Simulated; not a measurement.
# Vacuum decay of the filled states and distance dependence of the tunnelling current on Cu(100)-(2×1) missing row

A tunnelling microscope turns height into current, so reading a height from an image requires the factor by which the current changes per ångström. Here it is estimated for the filled states of a copper surface at a sample bias of −1 V. The first attempt contains an error, which a check exposes and which is then corrected.

The surface is Cu(100) with every second row of top atoms removed. Clean Cu(100) is not known to reconstruct this way, so this is a model surface.

| quantity | symbol | value | unit | origin |
| --- | --- | --- | --- | --- |
| work function of the upper face | $\phi$ | 4.656 | eV | computed [1] |
| sample bias: states between the Fermi level and eV count | $V$ | −1 | V | chosen condition |
| middle of the range of heights, 3 to 5 Å over the top atoms, in which the decay is read | $z$ | 4 | Å | chosen condition |
| computed decay constant: half the slope of ln(density) between 3 and 5 Å | $\kappa_{ref}$ | 1.255 | 1/Å | computed [1] |
| mean energy of the window weighted by the computed local density of states in the vacuum (over Cu (atom 6)) | $\langle E\rangle_{LDOS}$ | −0.54 | eV | computed [1] |

[1] Computed: unnamed code, plane-wave DFT, LDA, built-in PAW; Tersoff-Hamann images.

Constants: $\hbar^2/2m_0$ = 3.81 eV Å².

## From the Schrödinger equation to a decay constant

Energies $E$ are counted from the Fermi level, so the filled states in the window run from $eV=-1$ eV to 0. The first approximation is that the potential outside the metal is flat, at height $\phi$:

$$-\frac{\hbar^2}{2m_0}\nabla^2\psi+\phi\,\psi=E\,\psi .$$

With $\psi=e^{i\mathbf k\cdot\mathbf r_\parallel}g(z)$ this becomes

$$g''=(\kappa^2+k^2)\,g,\qquad \frac{\hbar^2\kappa^2}{2m_0}=\phi-E ,$$

and the solution that vanishes far out is $g\propto e^{-z\sqrt{\kappa^2+k^2}}$. Motion along the surface uses up energy and steepens the decay.

In the Tersoff-Hamann approximation the tip is an s-like probe, and the current follows the density of the window's states at the tip's centre.

**Weight in energy.** Differentiating $\kappa^2$ gives $d\kappa/dE=-1/[2\kappa(\hbar^2/2m_0)]$. To first order about the Fermi level,

$$e^{-2\kappa z}\approx e^{-2\kappa_F z}\,e^{E/E_0},\qquad E_0=\frac{\hbar^2}{2m_0}\frac{\kappa_F}{z}.$$

If the density of states is taken as flat, the mean energy seen by the tip is

$$\langle E\rangle=\frac{\int_{eV}^{0}E\,e^{E/E_0}dE}{\int_{eV}^{0}e^{E/E_0}dE}
=\frac{-E_0^2\left(1-e^{eV/E_0}\right)-E_0\,eV\,e^{eV/E_0}}{E_0\left(1-e^{eV/E_0}\right)}$$

$$=eV-E_0+\frac{eV}{e^{eV/E_0}-1}.$$

For a narrow window this tends to $eV/2$, for a wide one to $-E_0$, as it should. Since $\kappa$ is nearly linear in $E$ across the window, its weighted mean is close to $\kappa$ at $\langle E\rangle$.

**Sum over parallel momenta.** All $\mathbf k$ are given equal weight at $z=0$. With $s=\sqrt{\kappa^2+k^2}$ and $s\,ds=k\,dk$,

$$\int\!\frac{d^2k}{(2\pi)^2}e^{-2zs}=\frac{1}{2\pi}\int_\kappa^\infty s\,e^{-2zs}ds=\frac{\kappa}{4\pi z}e^{-2\kappa z}\left(1+\frac{1}{2\kappa z}\right).$$

For $2\kappa z\gg1$ the bracket is dropped. The logarithmic slope of the density is then $-(2\kappa+1/z)$, and half its size is the apparent decay constant:

$$\kappa_{app}=\kappa+\frac{1}{2z}.$$

## The numbers, first attempt

At the Fermi level,

$$\kappa_F=\sqrt{\frac{4.656\ \text{eV}}{3.81\ \text{eV Å}^2}}=1.105\ \text{Å}^{-1}.$$

The energy scale of the weighting is

$$E_0=\frac{3.81\times1.105}{4}=1.053\ \text{eV}.$$

With $eV/E_0=-0.9497$ and $e^{-0.9497}=0.3869$,

$$\langle E\rangle=-1-1.053+\frac{-1}{0.3869-1}=-0.422\ \text{eV}.$$

The decay constant at this energy, for zero parallel momentum, is

$$\kappa=\sqrt{\frac{4.656+0.422}{3.81}}=1.154\ \text{Å}^{-1},$$

and with the sum over parallel momenta

$$\kappa_{app}=1.154+\frac{1}{2\times4}=1.279\ \text{Å}^{-1}.$$

Withdrawing the tip by 1 Å then reduces the current by

$$f=e^{1.279\times1}=3.59 .$$

## The check and the correction

Vacuum tunnelling at a metal surface is known by a current that changes by about one decade per ångström. A factor of 3.59 is only about half a decade, although the barrier is an ordinary one of nearly 5 eV.

The decay constant is not at fault. It describes the wave function, but the current follows the density, which is the square of the wave function. The exponent lacks a factor of 2:

$$f=e^{2\kappa_{app}\cdot1\,\text{Å}}=e^{2\times1.279\times1}=12.9 .$$

The distance for one decade is

$$d_{10}=\frac{\ln10}{2\times1.279}=0.900\ \text{Å}.$$

## What the computed density shows

The fuller calculation gives the density of the same window, averaged over planes parallel to the surface.

Computed planar mean of the density of the window (computed: unnamed code, plane-wave DFT, LDA, built-in PAW; Tersoff-Hamann images):

| height over the top atom (Å) | density (e/Å³) |
| --- | --- |
| 3.000 | 1.224×10⁻⁴ |
| 3.500 | 3.580×10⁻⁵ |
| 4.000 | 1.025×10⁻⁵ |
| 4.500 | 2.896×10⁻⁶ |
| 5.000 | 8.127×10⁻⁷ |

Half the slope of its logarithm between 3 and 5 Å is $\kappa_{ref}=1.255$ Å⁻¹; the first and last rows alone reproduce this to about 0.001 Å⁻¹. From the rows of the table, the density falls by a factor of about 12 from 3 to 4 Å and about 13 from 4 to 5 Å.

Read as a simple barrier, the slope would mean

$$\phi_{app}=3.81\times1.255^2=6.00\ \text{eV},$$

which is 1.34 eV above the computed work function. Part of the excess arises because the states seen lie below the Fermi level. Over a copper atom their computed mean energy is −0.54 eV, for which

$$\kappa_{LDOS}=\sqrt{\frac{4.656+0.54}{3.81}}=1.168\ \text{Å}^{-1}.$$

The rest corresponds to an effective parallel wavevector

$$k_\parallel^{eff}=\sqrt{1.255^2-1.168^2}=0.46\ \text{Å}^{-1}.$$

The equal-weight sum implies a similar size: for small $k$ the weight is $e^{-k^2z/\kappa}$, whose mean $k^2$ is $\kappa/z$, or $k$ of about 0.5 Å⁻¹.

| step | symbol | value | unit |
| --- | --- | --- | --- |
| decay constant at the Fermi level | $\kappa_F$ | 1.105 | 1/Å |
| energy scale of the weighting | $E_0$ | 1.053 | eV |
| mean energy of the states seen | $\langle E\rangle$ | −0.422 | eV |
| decay constant at that energy, zero parallel momentum | $\kappa$ | 1.154 | 1/Å |
| with the sum over parallel momenta | $\kappa_{app}$ | 1.279 | 1/Å |
| fall of the current for one ångström | $f$ | 12.9 | – |
| distance for one decade | $d_{10}$ | 0.900 | Å |
| apparent barrier height that this slope means | $\phi_{app}$ | 6.00 | eV |
| decay constant at that energy, zero parallel momentum | $\kappa_{LDOS}$ | 1.168 | 1/Å |
| parallel wavevector that would make up the rest | $k_\parallel^{eff}$ | 0.46 | 1/Å |

| quantity | model | reference value | unit | model less reference |
| --- | --- | --- | --- | --- |
| decay constant, zero parallel momentum | 1.154 | 1.255 (a) | 1/Å | −0.10 (−8.0 %) |
| decay constant with the sum over parallel momenta | 1.279 | 1.255 (a) | 1/Å | +0.024 (+1.9 %) |
| fall of the current for one ångström | 12.9 | 12.3 (a) | – | +0.60 (+4.9 %) |

(a) Full calculation, as in [1].

## How good the agreement is

The reference is a density-functional calculation in the local-density approximation (LDA), not a measurement. It shares its work function with the estimate, so the comparison tests the decay model and not $\phi$.

Without parallel momenta the decay constant is 8.0 % too low; with them it is 1.9 % too high. The sum therefore accounts for most of the gap, as expected for states spread over the surface zone. The remaining 0.024 Å⁻¹ is no larger than the model's own doubt: the plane at which all $\mathbf k$ weigh alike is uncertain by about 1 Å, which moves $1/2z$ by about 0.03 Å⁻¹.

The close hit nevertheless probably involves a cancellation, and the table of densities gives a sign of it. In a flat potential the mean density is a sum of decaying exponentials with positive weights. The steep ones die first, so the fall per ångström can only ease with height, whatever the weights. The computed fall grows instead, so the potential is not yet flat.

The likely reason is the exchange-correlation tail, which holds the potential below the vacuum level near the surface. From $d\kappa/dE$, each 0.1 eV of it lowers the decay constant by about 0.01 Å⁻¹. Two smaller errors act the other way: the dropped bracket would add about 0.01 Å⁻¹ to the estimate, and the computed mean energy another 0.014 Å⁻¹. A tail of a few tenths of an eV would offset these and the remaining excess; that size is a conjecture. The run also warned of a rough exchange-correlation potential in thin density, the very region read here.

For this surface, then, the current changes by a factor of 12 to 13 per ångström within the Tersoff-Hamann picture.

## Where the formula holds

- **Distance.** The formula needs $2\kappa z\gg1$ and a weakly coupled tip. Closer in, the potential tail, the forces between tip and sample and finally contact take over. Far out, $1/2z$ vanishes and the decay constant tends to $\kappa_F$. In a real metal the potential tail is the image potential, which reaches farther than the LDA tail and slows the decay.
- **Bias.** The field in the gap is left out on both sides of the comparison. With a tip of equal work function it lowers the mean barrier by half the bias, here 0.5 eV, and so the decay constant by about 0.06 Å⁻¹; a measured factor would be about a tenth smaller. When $|eV|$ approaches $\phi$, field emission takes over. Well before that, the copper d states enter the window and the flat density of states fails.
- **Temperature.** The thermal energy must stay far below $E_0$. At room temperature it is about 0.03 eV, far below the 1.053 eV found here.
- **Electronic structure.** If one surface band at a definite $\mathbf k$ carries the current, $\sqrt{\kappa^2+k^2}$ for that band replaces $\kappa+1/2z$.

Wall times in the study that this comes from, which may hold more runs than are used here (LDA, Cu, 7 atoms, cutoff 420 eV), all on 4 threads of Arm Neoverse V1, shared host:

| run | k-mesh | wall time |
| --- | --- | --- |
| relaxation of atoms | 6×11×1 | 91 s |
| SCF and DOS | 12×24×1 | 98 s |
